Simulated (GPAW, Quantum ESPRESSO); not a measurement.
# Core-hole calculation of the O K edge in CdH2O2 (P-3m1), part 3 of 6

Do two independent programs agree on the O K edge of CdH2O2 (P-3m1)? The same cell and functional are run with XSpectra and with GPAW.

Quantum ESPRESSO 7.5 and GPAW 26.7.0; core-hole supercells, plane-wave PAW LDA.

So far. Step 2 (Ground state of the crystal (Quantum ESPRESSO)): The mesh shows a gap of 1.54 eV, so the hole is first treated in a charged cell, without the excited electron. Step 3 (Spectrum without a core hole, O atom 2 (Quantum …): Main maxima below 24 eV (height): 4.8 eV (1.68), 7.1 eV (2.50), 10.3 eV (1.80), 13.4 eV (0.91), 17.7 eV (0.69) and 22.1 eV (1.39). A K edge sees empty p states on the absorber.

### 8. Spectrum with FCH, O atom 2 (Quantum ESPRESSO)

Level of this step: X-ray absorption near-edge structure, plane-wave PAW LDA, one-electron final states by a Lanczos continued fraction (Quantum ESPRESSO).

The Lanczos recursion gives the spectrum without computing empty bands; each polarisation needs a run of its own on the full k mesh. xe0 is set between filled and empty states, and states below it are cut. The file of filecore holds the core orbital, taken from the hole-free data set.

Contents of xspectra.in:

```
&input_xspectra
   calculation='xanes_dipole', edge='K'
   prefix='x', outdir='tmp', xiabs=2, xe0=5.1388
   xonly_plot=.false., x_save_file='xanes.sav'
   xniter=3000, xcheck_conv=20, xerror=0.005
   xcoordcrys=.false., xepsilon(1)=1, xepsilon(2)=0, xepsilon(3)=0
/
&plot
   xnepoint=413, xemin=-10, xemax=45, terminator=.true., cut_occ_states=.true.
   xgamma=0.4
/
&pseudos
   filecore='../O.wfc'
/
&cut_occ
   cut_desmooth=0.1, cut_stepl=0.05, cut_stepu=0.05, cut_ierror=1e-5
/
5 5 5 0 0 0
```

xspectra_1.in, as its differences from xspectra.in of step 8:

```diff
@@ -5,3 +5,3 @@
    xniter=3000, xcheck_conv=20, xerror=0.005
-   xcoordcrys=.false., xepsilon(1)=1, xepsilon(2)=0, xepsilon(3)=0
+   xcoordcrys=.false., xepsilon(1)=0, xepsilon(2)=0, xepsilon(3)=1
 /
```

Command:

```bash
$ OMP_NUM_THREADS=1 mpirun --oversubscribe --bind-to none -np 4 xspectra.x -nk 4 -in xspectra.in > xspectra.out
```

What it wrote:

```text
     [... banner and references ...]
Reading input_file

     calculation: xanes_dipole

     xepsilon  [cartesian coordinates]:   1.000000   0.000000   0.000000

     xonly_plot: FALSE
        => complete calculation: Lanczos + spectrum plot

     filecore (core-wavefunction file): ../O.wfc

     main plot parameters:
        cut_occ_states: TRUE
        gamma_mode:  constant
        -> using xgamma [eV]:  0.40
        xemin [eV]: -10.00
        xemax [eV]:  45.00
        xnepoint:  413
        xe0 [eV]:   5.138800 (energy zero read in input file)

     WARNING: variable ef_r is obsolete

                      Reading SCF save directory: x.save

     tmp/x.save/

     Exchange-correlation= PZ
                           (   1   1   0   0   0   0   0)

     G-vector sticks info

                           Getting the Fermi energy

     From SCF save directory:
        ehomo [eV]:    4.4483 (highest occupied level)
        elumo [eV]:    5.8292 (lowest occupied level)
        ef    [eV]:    4.4483

     -> ef (in eV) will be written in x_save_file

                           Energy zero of the spectrum

     -> ef will NOT be used as energy zero of the spectrum
       (because xe0 read in input file)

     G-vector sticks info

     bravais-lattice index     =            0
     lattice parameter (alat)  =      11.0053  a.u.
     unit-cell volume          =    1006.0646 (a.u.)^3
     number of atoms/cell      =           15
     number of atomic types    =            4
     number of electrons       =        78.00
     number of Kohn-Sham states=           43
     kinetic-energy cutoff     =      50.0000  Ry
     charge density cutoff     =     560.0000  Ry
     Exchange-correlation= PZ
                           (   1   1   0   0   0   0   0)

     celldm(1)=  11.005311  celldm(2)=   0.000000  celldm(3)=   0.000000
     celldm(4)=   0.000000  celldm(5)=   0.000000  celldm(6)=   0.000000

     crystal axes: (cart. coord. in units of alat)
               a(1) = (  -0.603652   0.000000   0.797248 )
               a(2) = (   0.301826   0.522778   0.797248 )
               a(3) = (  -0.301826   0.522778  -0.797248 )

     reciprocal axes: (cart. coord. in units 2 pi/alat)
               b(1) = ( -1.104389  0.000000  0.418105 )
               b(2) = (  0.552194  0.956429  0.418105 )
               b(3) = ( -0.552194  0.956429 -0.418105 )

     PseudoPot. #1 for Cd:     Pseudo is Projector augmented-wave + core cor, Zval = 12.0

     ../pp/O.lda-n-kjpaw-1sch.UPF
     Pseudo is Projector augmented-wave + core cor, Zval =  7.0
     Shape of augmentation charge: PSQ
     Using radial grid of 1095 points,  4 beta functions with:
                l(1) =   0
                l(2) =   0
                l(3) =   1
                l(4) =   1
     Q(r) pseudized with 0 coefficients

     ../pp/O.lda-n-kjpaw.UPF
     Pseudo is Projector augmented-wave + core cor, Zval =  6.0
     Shape of augmentation charge: PSQ
     Using radial grid of 1095 points,  4 beta functions with:
                l(1) =   0
                l(2) =   0
                l(3) =   1
                l(4) =   1
     Q(r) pseudized with 0 coefficients

     ../pp/H.lda-n-kjpaw.UPF
     Pseudo is Projector augmented-wave, Zval =  1.0
     Shape of augmentation charge: PSQ
     Using radial grid of  929 points,  2 beta functions with:
                l(1) =   0
                l(2) =   0
     Q(r) pseudized with 0 coefficients

     atomic species   valence    mass     pseudopotential
     Cd               12.00     1.00000     Cd( 1.00)
     O0                7.00     1.00000     O ( 1.00)
     O                 6.00     1.00000     O ( 1.00)
     H                 1.00     1.00000     H ( 1.00)

      3 Sym. Ops. (no inversion) found

   Cartesian axes

     site n.     atom                  positions (alat units)
         1        Cd     tau(   1) = (   0.0000000   0.0000000   0.0000000  )
         2        Cd     tau(   2) = (  -0.3018261   0.5227782  -0.0000000  )
[...]
12        H      tau(  12) = (  -0.6036523   0.3485188   0.3579955  )
        13        H      tau(  13) = (  -0.6036523   0.6970376   0.4392522  )
        14        H      tau(  14) = (   0.0000000   0.6970376   0.4392522  )
        15        H      tau(  15) = (  -0.3018261   0.1742594   0.4392522  )

     number of k points=   125

     Number of k-points >= 100: set verbosity='high' to print them.

     Dense  grid:   225061 G-vectors     FFT dimensions: (  90,  90,  90)

     Smooth grid:    48057 G-vectors     FFT dimensions: (  54,  54,  54)

     The potential is recalculated from file :
     tmp/x.save/charge-density

     Starting wfcs are   57 atomic wfcs
     Checking if some PAW data can be deallocated...

               Reading core wavefunction file for the absorbing atom

     ../O.wfc successfully read

                              Attributing the PAW radii
                     for the absorbing atom [units: Bohr radius]

        PAW proj 1: r_paw(l= 0)= 1.95  (1.5*r_cut)
        PAW proj 2: r_paw(l= 0)= 1.95  (1.5*r_cut)
        PAW proj 3: r_paw(l= 1)= 2.03  (1.5*r_cut)
        PAW proj 4: r_paw(l= 1)= 2.03  (1.5*r_cut)

        NB: The calculation will not necessary use all these r_paw values.
            - For a edge in the electric-dipole approximation,
              only the r_paw(l=1) values are used.
            - For a K edge in the electric-quadrupole approximation,
              only the r_paw(l=2) values are used.

            - For a L2 or L3 edge in the electric-quadrupole approximation,

              all projectors (s, p and d) are used.

     init_gipaw_1: projectors nearly linearly dependent:
     ntyp =  4, l/n1/n2 =  0 2 1  0.99769426

                          Starting XANES calculation
                     in the electric dipole approximation

     Method of calculation based on the Lanczos recursion algorithm
        - STEP 1: Construction of a kpoint-dependent Lanczos basis,
          in which the Hamiltonian is tridiagonal (each 'iter'
          corresponds to the calculation of one more Lanczos vector)
        - STEP 2: Calculation of the cross-section as a continued fraction
          averaged over the k-points.

     ... Begin STEP 1 ...

        Radial transition matrix element(s) used in the calculation of the
        initial vector of the Lanczos basis (|tilde{phi}_abs> normalized)
        | For PAW proj. (l=1) #1: radial matrix element =   0.161351071
        | For PAW proj. (l=1) #2: radial matrix element =   0.207521030

NB: the    32 k-point are not all listed below because npool=  4
        |-------------------------------------------------------------
        ! k-point #     1:  ( 0.0000,  0.0000,  0.0000),  0.0160,   1
        |-------------------------------------------------------------
 okvan= T
        |   Norm of the initial Lanczos vector: 0.11104939E+00
        |   Estimated error at iter     20:   1.00500955
        |   Estimated error at iter     40:   0.51512321
        |   Estimated error at iter     60:   0.28710750
        |   Estimated error at iter     80:   0.14035023
        |   Estimated error at iter    100:   0.09593968
[...]
!   => CONVERGED at iter    280 with error=  0.00411309
        |-------------------------------------------------------------
        ! k-point #     2:  (-0.1104,  0.1913, -0.0836),  0.0160,   1
        |-------------------------------------------------------------
 okvan= T
        |   Norm of the initial Lanczos vector: 0.11106527E+00
[...]
!   => CONVERGED at iter    400 with error=  0.00319228
        |-------------------------------------------------------------
     [... 29 further k-points ...]
        ! k-point #    32:  (-0.2209,  0.3826,  0.0836),  0.0160,   1
        |-------------------------------------------------------------
 okvan= T
        |   Norm of the initial Lanczos vector: 0.11105960E+00
[...]
|   Estimated error at iter    360:   0.00924621
        |   Estimated error at iter    380:   0.00522942
        |   Estimated error at iter    400:   0.00924239
        !   => CONVERGED at iter    420 with error=  0.00343853

     Results of STEP 1 successfully written in x_save_file
     x_save_file name:
     ->  xanes.sav
     x_save_file version:  2

     ... End STEP 1 ...

     ... Begin STEP 2 ...

     The spectrum is calculated using the following parameters:
        xe0 [eV]:    5.1388
        the occupied states are elimintate from the spectrum
        xemin [eV]: -10.00
        xemax [eV]:  45.00
        xnepoint:  413
        constant broadening parameter [eV]:    0.400
        Core level energy [eV]:  -543.1
         (from electron binding energy of neutral atoms in X-ray data booklet)

     Cross-section successfully written in xanes.dat

     ... End STEP 2 ...

                                END JOB XSpectra
```

Run time: 2.5 min. Hardware: 4 MPI ranks of Arm Neoverse V2, shared host; peak memory 0.31 GiB; 10 min of CPU time.

The O K spectrum, O atom 2, full core hole (charged cell) (energy from the lowest empty level; intensity scaled to a mean of 1 over the first 20 eV; the points at xe0, where the cut of filled states can leave a spike, are interpolated; polarised curves are means over the symmetry-equivalent atoms):

```
E (eV)  isotropic  ε ⊥ c  ε ∥ c
  -2.0       0.04   0.03   0.06
  -1.0       0.06   0.04   0.08
   0.0       0.09   0.07   0.13
   1.0       0.18   0.15   0.26
   2.0       0.43   0.35   0.58
   3.0       1.02   0.84   1.37
   4.0       2.14   1.72   2.97
   5.0       2.35   1.62   3.79
   6.0       1.87   1.13   3.35
   7.0       1.81   1.42   2.58
   8.0       1.36   1.04   1.99
   9.0       1.01   0.63   1.76
  10.0       1.10   0.73   1.85
  11.0       0.87   0.82   0.98
  12.0       0.67   0.73   0.56
  13.0       0.61   0.71   0.40
  14.0       0.55   0.65   0.36
  15.0       0.41   0.42   0.39
  16.0       0.55   0.47   0.71
  17.0       0.70   0.64   0.81
  18.0       0.78   0.67   1.00
  19.0       0.90   0.73   1.22
  20.0       1.12   0.86   1.65
  21.0       1.05   0.85   1.44
  22.0       1.32   1.31   1.33
  23.0       1.13   1.31   0.78
  24.0       0.88   1.11   0.42
  25.0       0.78   0.94   0.46
  26.0       0.83   0.90   0.69
  27.0       0.75   0.62   1.02
  28.0       0.55   0.50   0.66
  29.0       0.62   0.61   0.62
  30.0       0.68   0.67   0.69
  31.0       0.70   0.72   0.65
  32.0       0.76   0.71   0.85
```

Main maxima below 24 eV (height): 4.5 eV (2.61), 6.7 eV (1.97), 10.0 eV (1.10), 13.3 eV (0.71), 20.1 eV (1.13) and 22.0 eV (1.32). 

The hole costs E(hole) − E(ground) = 527.96 eV, and the lowest empty level of the hole cell lies at 5.83 eV, which puts the zero at 533.79 eV. One term is added: -8.83 eV, since the hole is spin-paired here and a spin-polarised one costs that much less in the free atom (computed apart). The photon energy is then 524.96 eV. The functional and the charged cell's background leave an error in such absolute values: in the free atom LDA prices this hole 4.1 eV below PBE (computed apart), and PBE is itself good to a few eV.

### 9. Another broadening

The final state's lifetime shortens with energy, so measured features broaden above the edge; the saved Lanczos coefficients are redrawn with a width that grows.

Contents of xspectra_plot.in:

```
&input_xspectra
   calculation='xanes_dipole', edge='K'
   prefix='x', outdir='tmp', xiabs=2, xe0=5.1388
   xonly_plot=.true., x_save_file='xanes.sav'
   xniter=3000, xcheck_conv=20, xerror=0.005
   xcoordcrys=.false., xepsilon(1)=1, xepsilon(2)=0, xepsilon(3)=0
/
&plot
   xnepoint=413, xemin=-10, xemax=45, terminator=.true., cut_occ_states=.true.
   gamma_mode='variable', gamma_energy(1)=4, gamma_energy(2)=25, gamma_value(1)=0.3, gamma_value(2)=2.5
/
&pseudos
   filecore='../O.wfc'
/
&cut_occ
   cut_desmooth=0.1, cut_stepl=0.05, cut_stepu=0.05, cut_ierror=1e-5
/
5 5 5 0 0 0
```

Command:

```bash
$ OMP_NUM_THREADS=1 xspectra.x -in xspectra_plot.in > xspectra_plot.out
```

What it wrote:

```text
     [... banner and references ...]
Reading input_file
     -------------------------------------------------------------------------

     calculation: xanes_dipole

     xonly_plot: TRUE
        => only the spectrum plot

     main plot parameters:
        cut_occ_states: TRUE
        gamma_mode:  variable
        -> first, constant up to point ( 4.00, 0.30) [eV]
        -> then, linear up to point (25.00, 2.50) [eV]
        -> finally, constant up to xemax
        xemin [eV]: -10.00
        xemax [eV]:  45.00
        xnepoint:  413
[...]
xemin [eV]: -10.00
        xemax [eV]:  45.00
        xnepoint:  413
        energy-dependent broadening parameter:
         -> first, constant up to point ( 4.00, 0.30) [eV]
         -> then, linear up to point (25.00, 2.50) [eV]
         -> finally, constant up to xemax
        Core level energy [eV]:  -543.1
         (from electron binding energy of neutral atoms in X-ray data booklet)

     Cross-section successfully written in xanes.dat

     -------------------------------------------------------------------------
                                END JOB XSpectra
     -------------------------------------------------------------------------
[key lines of the parts left out:]
Fermi level [eV]:   4.4483
```

Wall time 3.4 s (1 MPI rank); peak memory 0.05 GiB.

With a Lorentzian half width 0.3 eV up to 4 eV, rising linearly to 2.5 eV at 25 eV (counted from xe0, 0.7 eV below the zero used here), the maxima are 4.5 eV (2.56) and 21.6 eV (0.95).

### 10. Supercell with XCH, O atom 2 (Quantum ESPRESSO)

The holes are 5.8 Å apart. The excited electron is kept in the cell, where it fills the lowest empty states and screens the hole.

Changed against the first core-hole run: core hole to XCH.

Contents of scf.in:

```
&control
   calculation='scf', prefix='x', pseudo_dir='../pp', outdir='tmp', tprnfor=.true.
/
&system
   ibrav=0, nat=15, ntyp=4, nbnd=49
   ecutwfc=50, ecutrho=560
   occupations='smearing', smearing='gaussian', degauss=0.003
/
&electrons
   conv_thr=1.5e-07, electron_maxstep=120
   mixing_beta=0.5
/
ATOMIC_SPECIES
Cd 1.0 Cd.lda-n-kjpaw.UPF
O0 1.0 O.lda-n-kjpaw-1sch.UPF
O 1.0 O.lda-n-kjpaw.UPF
H 1.0 H.lda-n-kjpaw.UPF
CELL_PARAMETERS angstrom
  -3.51552596 0.00000000 4.64297929
  1.75776298 3.04453479 4.64297929
  -1.75776298 3.04453479 -4.64297929
ATOMIC_POSITIONS crystal
Cd   0.00000000 0.00000000 0.00000000
Cd   0.33333333 0.33333333 0.66666667
Cd   0.66666667 0.66666667 0.33333333
O0   0.08020933 0.41354267 0.25312400
O    0.41354267 0.74687600 0.91979067
O    0.74687600 0.08020933 0.58645733
O    0.91979067 0.58645733 0.74687600
O    0.25312400 0.91979067 0.41354267
O    0.58645733 0.25312400 0.08020933
H    0.14967976 0.48301309 0.18365357
H    0.48301309 0.81634643 0.85032024
H    0.81634643 0.14967976 0.51698691
H    0.85032024 0.51698691 0.81634643
H    0.18365357 0.85032024 0.48301309
H    0.51698691 0.18365357 0.14967976
K_POINTS automatic
4 4 4 0 0 0
```

Command:

```bash
$ OMP_NUM_THREADS=1 mpirun --oversubscribe --bind-to none -np 4 pw.x -nk 4 -in scf.in > scf.out
```

What it wrote:

```text
     [... banner and references ...]
[banner, memory and clock lines left out]
using ibrav=0 with symmetry is DISCOURAGED, use correct ibrav instead

     G-vector sticks info

     bravais-lattice index     =            0
     lattice parameter (alat)  =      11.0053  a.u.
     unit-cell volume          =    1006.0646 (a.u.)^3
     number of atoms/cell      =           15
     number of atomic types    =            4
     number of electrons       =        79.00
     number of Kohn-Sham states=           49
     kinetic-energy cutoff     =      50.0000  Ry
     charge density cutoff     =     560.0000  Ry
     scf convergence threshold =      1.5E-07
     mixing beta               =       0.5000
     number of iterations used =            8  plain     mixing
     Exchange-correlation= SLA  PZ   NOGX NOGC
                           (   1   1   0   0   0   0   0)

     celldm(1)=  11.005311  celldm(2)=   0.000000  celldm(3)=   0.000000
     celldm(4)=   0.000000  celldm(5)=   0.000000  celldm(6)=   0.000000

     crystal axes: (cart. coord. in units of alat)
               a(1) = (  -0.603652   0.000000   0.797248 )
               a(2) = (   0.301826   0.522778   0.797248 )
               a(3) = (  -0.301826   0.522778  -0.797248 )

     reciprocal axes: (cart. coord. in units 2 pi/alat)
               b(1) = ( -1.104389 -0.000000  0.418105 )
               b(2) = (  0.552194  0.956429  0.418105 )
               b(3) = ( -0.552194  0.956429 -0.418105 )

     PseudoPot. #1 for Cd:     Pseudo is Projector augmented-wave + core cor, Zval = 12.0

     ../pp/O.lda-n-kjpaw-1sch.UPF
     Pseudo is Projector augmented-wave + core cor, Zval =  7.0
[...]
Davidson diagonalization with overlap
     ethr =  2.90E-10,  avg # of iterations =  4.0

     End of self-consistent calculation

          k = 0.0000 0.0000 0.0000 (  5995 PWs)   bands (ev):

   -18.5115 -13.4817 -12.9343 -12.9343 -12.8906 -12.6116  -5.8650  -3.2144
    -3.2144  -2.7380  -2.0101  -2.0101  -1.9556  -1.6240  -1.6240  -1.4567
    -1.4165  -1.1075  -1.1075  -1.0368  -1.0368  -0.9207  -0.9073  -0.9073
    -0.2206   0.2136   0.3565   0.3565   0.4168   1.6031   1.6031   2.8345
     2.8345   3.2538   3.5658   3.6107   3.6107   4.1643   4.1643   5.7118
    10.3214  10.8195  10.8195  11.4021  12.3330  12.3330  12.8583  12.8584
    12.9526

     [... bands of 13 further k-points ...]

     the Fermi energy is     8.1721 ev

!    total energy              =   -1376.97442031 Ry
     total all-electron energy =    -34403.476279 Ry
     estimated scf accuracy    <       0.00000007 Ry
     smearing contrib. (-TS)   =      -0.00033337 Ry
     internal energy E=F+TS    =   -1376.97408694 Ry

     The total energy is F=E-TS. E is the sum of the following terms:
     one-electron contribution =    -174.19492559 Ry
     hartree contribution      =     149.61230488 Ry
     xc contribution           =    -117.95138935 Ry
     ewald contribution        =    -359.27858024 Ry
     one-center paw contrib.   =    -875.16149665 Ry

     convergence has been achieved in  13 iterations

     Forces acting on atoms (cartesian axes, Ry/au):

     atom    1 type  1   force =     0.00035114   -0.04691805   -0.02853793
     atom    2 type  1   force =    -0.04080779    0.02315494   -0.02853793
     atom    3 type  1   force =     0.04045666    0.02376312   -0.02853793
[...]
atom   14 type  4   force =     0.00247296    0.01201649   -0.03420439
     atom   15 type  4   force =    -0.01164307   -0.00386659   -0.03420439

     Total force =     0.169896     Total SCF correction =     0.000571

     XML data file, charge density, pseudopotentials, collected wavefunctions
```

Wall time 51 s (4 MPI ranks); peak memory 0.38 GiB.

Energy with the hole: -468083.141 eV, cores included.

### 11. Excitation energy, O atom 2 (Quantum ESPRESSO)

With the excited electron kept in the cell the system stays neutral, and the energy difference is an excitation energy by itself. In a small cell that electron takes up a good share of the lowest empty band, or all of one, which shifts the value from the true onset.

The total-energy difference is 535.33 eV. With the free-atom term of -8.83 eV for this edge, the photon energy is 526.50 eV.

(Part 3 of 6 ends here.)

[Banner, clock and machine lines of the logs are left out without a mark of their own.]

[Logs are printed without paths, hosts, clocks, repeated set-up lines and the standing remarks that a program may print on its own settings, such as how far it seeks lower states.]

[Hosts, paths, dates, database ids (printed as entryN), source tags and the programs' standing remarks are cut or masked in the printed files.]

[Lists of maxima count a maximum above −3 eV only where it reaches 4 % of the highest in the window and stands out from its surroundings by 2 % of it (1.5 % where it reaches 55 %); shoulders and weaker maxima are passed over, and of the rest the first, up to two pre-edge ones and the few strongest are named.]
